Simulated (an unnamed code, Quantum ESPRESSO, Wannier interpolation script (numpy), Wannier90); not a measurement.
**honeycomb Si sheet capped with Br on both sides: spin Hall conductivity from Wannier functions**

Aim: the intrinsic spin Hall conductivity of honeycomb Si sheet capped with Br on both sides and its change with filling.

Main program and level: unnamed code; PBE, plane waves, spinors with spin–orbit coupling; Wannier interpolation.

Report form: the programs' logs are mostly left out.

### Step 1. The starting structure

The cell holds 4 atoms: 2 Si and 2 Br. Cell: a = 3.971 Å, b = 3.971 Å, c = 18.120 Å, α = 90.0°, β = 90.0°, γ = 120.0°. own sheet built from covalent radii, 13 A of vacuum; start for a relaxation. Vacuum lies along c.

 

### Step 2. Coarse relaxation

The built sheet is only a guess, so atoms and in-plane cell are relaxed first, cheaply: no spin–orbit coupling and a coarse mesh. The height of the cell is held.

Input file input.yaml:

```yaml
crystal:
  lattice:
    - [3.97114, 0.0, 0.0]
    - [-1.98557, 3.439108, 0.0]
    - [0.0, 0.0, 18.12]
  atoms:
    - { symbol: Si, position: [0.33333333, 0.66666667, 0.51379691] }
    - { symbol: Si, position: [0.66666667, 0.33333333, 0.48620309] }
    - { symbol: Br, position: [0.33333333, 0.66666667, 0.64128035] }
    - { symbol: Br, position: [0.66666667, 0.33333333, 0.35871965] }
kpoints:
  mp_grid: { grid: [5, 5, 1] }
scf:
  occupations: { method: fermi_dirac, width: 0.05 }
  max_iter: 100
hamiltonian:
  xc: pbe
relax:
  adjacent_minimum: "off"
  f_tol: 0.05
  max_steps: 40
  cell: { fix: [c, alpha, beta] }
```

On the command line:

```console
dft run input.yaml --threads 4 --pin off --max-ram 10240MiB --backend cpu --events-out ev --progress --plain --runs-dir out
```

It took 2.5 s on 4 threads of Arm Neoverse V2, shared host; peak memory 0.44 GiB.

The steps of the relaxation:

| step | energy less that of the first step (eV) | largest force component (eV/Å) | pressure (GPa) | volume (Å³) |
| --- | --- | --- | --- | --- |
| 1 | 0.0000 | 1.5404 | 0.23 | 247.47 |
| 2 | -0.1080 | 0.5355 | -0.48 | 243.37 |
| 3 | -0.0060 | 1.6455 | 1.56 | 247.64 |
| 4 | -0.1531 | 0.1645 | -0.04 | 247.76 |
| 5 | -0.1544 | 0.0049 | 0.01 | 248.21 |
| 6* | -0.1545 | 0.0050 | 0.01 | 248.21 |

Relaxation steps marked * repeat the geometry before them on a plane-wave basis chosen anew for their cell, so energy and pressure can jump there. Relaxation step 3 was tried and not accepted.

Forces are held to the 12 operations that the run works with; a distortion that breaks them can't arise in this run.

| cell as run | before | after | change |
| --- | --- | --- | --- |
| a (Å) | 3.971 | 3.977 | +0.2 % |
| b (Å) | 3.971 | 3.977 | +0.2 % |

The atoms that moved most (Å, along periodic axes as changes of fractional coordinates times the final cell, across vacuum about the mean position):

| atom | dx | dy | dz | length |
| --- | --- | --- | --- | --- |
| Si2 | 0.000 | 0.000 | -0.102 | 0.102 |
| Si1 | 0.000 | 0.000 | 0.102 | 0.102 |
| Br3 | 0.000 | 0.000 | 0.042 | 0.042 |
| Br4 | 0.000 | 0.000 | -0.042 | 0.042 |

The relaxed structure:

```xyz
4
Lattice="3.9771 0.0000 0.0000 -1.9886 3.4443 0.0000 0.0000 0.0000 18.1200" Properties=species:S:1:pos:R:3
Si    0.0000    2.2962    9.4123
Si    1.9886    1.1481    8.7077
Br    0.0000    2.2962   11.6622
Br    1.9886    1.1481    6.4578
```

### Step 3. Relaxation

A finer mesh and a tighter force limit carry the relaxation on; a new start also renews the basis for the changed cell.

Input file input.yaml:

```yaml
crystal:
  lattice:
    - [3.9771228103, 0.0, 0.0]
    - [-1.9885614051, 3.4442893877, 0.0]
    - [0.0, 0.0, 18.12]
  atoms:
    - { symbol: Si, position: [0.3333333333, 0.6666666667, 0.5194411581] }
    - { symbol: Si, position: [0.6666666667, 0.3333333333, 0.4805588419] }
    - { symbol: Br, position: [0.3333333333, 0.6666666667, 0.6436110778] }
    - { symbol: Br, position: [0.6666666667, 0.3333333333, 0.3563889222] }
kpoints:
  mp_grid: { grid: [7, 7, 1] }
scf:
  occupations: { method: fermi_dirac, width: 0.05 }
  max_iter: 100
hamiltonian:
  xc: pbe
relax:
  adjacent_minimum: "off"
  f_tol: 0.01
  max_steps: 60
  cell: { fix: [c, alpha, beta] }
```

Run time: 1.9 s. Hardware: 4 threads; peak memory 0.46 GiB.

Little changed from the start: no atom moved by 0.005 Å and no cell edge by 0.1 %.

### Step 4. SCF on spinors

Without spin–orbit coupling the spin Hall conductivity of a non-magnetic crystal vanishes, so the run uses two-component states. It also sets the energy scale for the windows of the Wannier step. A path through the zone is solved too, as a test for the model.

Input file input.yaml:

```yaml
crystal:
  lattice:
    - [3.975705163, 0.0, 0.0]
    - [-1.9878525815, 3.4430616692, 0.0]
    - [0.0, 0.0, 18.12]
  atoms:
    - { symbol: Si, position: [0.3333333333, 0.6666666667, 0.5195315846] }
    - { symbol: Si, position: [0.6666666667, 0.3333333333, 0.4804684154] }
    - { symbol: Br, position: [0.3333333333, 0.6666666667, 0.6436863596] }
    - { symbol: Br, position: [0.6666666667, 0.3333333333, 0.3563136404] }
kpoints:
  mp_grid: { grid: [6, 6, 1] }
  band_path:
    path:
      - [0.0, 0.0, 0.0]
      - [0.5, 0.0, 0.0]
      - [0.3333333333, 0.3333333333, 0.0]
      - [0.0, 0.0, 0.0]
    npoints: 15
scf:
  occupations: { method: fermi_dirac, width: 0.05 }
  n_extra_bands: 12
  max_iter: 120
hamiltonian:
  xc: pbe
magnetization:
  noncollinear: true
  spin_orbit: true
output:
  write_bands: true
  eigenvalues: true
checkpoint:
  write: ck
```

Run time: 13 s. Hardware: 4 threads; peak memory 0.9 GiB.

Read from the output:

```yaml
fermi_energy: -0.8556 eV
gap_the_smaller_of_mesh_and_path: 1.106 eV
```

The run, held to time reversal, converged; its Fermi energy lies at -0.86 eV on this program's zero.

### Step 5. Topological invariants

The run restarts from the converged density, follows the filled states over planes of the zone, and reads parities where the symmetry of the state allows it.

input.yaml, the sections that differ from step 4:

```yaml
kpoints:
  mp_grid: { grid: [6, 6, 1] }
checkpoint:
  read: ck
output:
  topological_invariants: true
# crystal, scf, hamiltonian, magnetization: as in step 4
```

Wall time 10 s (4 threads); peak memory 0.88 GiB.

Planes of the zone:

| normal | place | result |
| --- | --- | --- |
| b3 | centre | ν = 0 |

Odd-parity filled bands at the time-reversal-invariant points:

| k | odd bands |
| --- | --- |
| (0.0, 0.0, 0.0) | 8 |
| (0.0, 0.5, 0.0) | 12 |
| (0.5, 0.0, 0.0) | 12 |
| (0.5, 0.5, 0.0) | 12 |

The Z₂ index is 0: no edge states are protected by time reversal.

### Step 6. Wannier functions

The dense sums are done on a tight-binding model made from this coarse mesh. The frozen window covers the Fermi energy, where the model has to be best; the outer window reaches high to give the trial orbitals states to project on.

Trial orbitals: Si 3s, Si 3p, Br 4s and Br 4p (32 spinor functions). The windows are counted from the Fermi energy of the run before: outer to 11.4 eV above it, frozen to 3.5 eV.

Edit input.yaml of step 5 so:

```diff
@@ -24,2 +24,10 @@
 output:
-  topological_invariants: true
+  wannier:
+    kmesh: [4, 4, 1]
+    projections:
+      - { species: Si, l: s, shell: 3 }
+      - { species: Si, l: p, shell: 3 }
+      - { species: Br, l: s, shell: 4 }
+      - { species: Br, l: p, shell: 4 }
+    seedname: w
+    disentanglement: { window: [-17.58, 10.58], frozen_window: [-17.58, 2.7] }
```

The job ended after 30 s (4 threads; peak memory 1.3 GiB).

The run wrote the overlaps, projections and energies for the next step.

### Step 7. Interpolation on dense meshes

Now the model is summed over the zone. Several meshes show the convergence; the finer ones use the symmetry of the state to skip equivalent points.

A script picks the subspace from the projections, lowers the spread by a short descent, and takes spin and orbital operators from the orthonormalised projections. Pairs of states closer than 0.02 eV are damped in the spin and orbital sums (the key broadening serves the optics alone). Meshes are rounded to multiples of the Wannier mesh, and the results are averaged over the point group, which imposes its zeros and equalities. The tops of the windows are set anew from the energies on the Wannier mesh. The cell holds 18.1 Å along the normal, vacuum included. Logs give S/cm of that cell; tables and results give the sheet's conductance, and components with a current or field along the normal have no meaning.

Input file berry.in:

```
seed = w
model = projections
fermi_energy = -0.85624
temperature = 100
threads = 4
meshes = 48 48 1  100 100 1  152 152 1
reduce_mesh = true
outer_window = -17.58 10.42
frozen_window = -17.58 2.70
subspace_iterations = 15
spread_steps = 150
start = atomic
broadening = 0.1
bands_file = bands.tsv
path = 0 0 0  0.5 -0 -0  0.33333333 0.33333333 0  0 0 0
check_window = 2.05
```

On the command line:

```console
python berry.py berry.in
```

Run time: 5.8 s. Hardware: 4 threads; peak memory 0.11 GiB; 15 s of CPU time.

The model misses the run's bands near the Fermi energy by more than 50 meV r.m.s. or 400 meV, so its sums are not taken as properties.

Read from the output:

```
least singular value of the projections            : 0.3650
miss along the path near the Fermi energy, r.m.s.  : 0.06459 eV
miss along the path near the Fermi energy, largest : 0.4007 eV
```

### Step 8. What came out

* Hall conductivities: none obtained

What this shows: No Hall value is taken from this chain: the model missed its limits, as told above.

[Logs and program files are shortened in this print: banners, set-up blocks, solver, clock and traceback lines can be left out without a mark of their own.]

[Logs are printed without paths, hosts, clocks, repeated set-up lines and the standing remarks that a program may print on its own settings, such as how far it seeks lower states.]

[Hosts, paths, dates, database ids (printed as entryN), source tags and the programs' standing remarks are cut or masked in the printed files.]

[Where a cell is said to come from a database of computed structures, the database is the Materials Project.]

[Lattice constants of own cells that a recipe calls measured were typed without a cited source.]

[This study's Quantum ESPRESSO runs used version 7.5.]
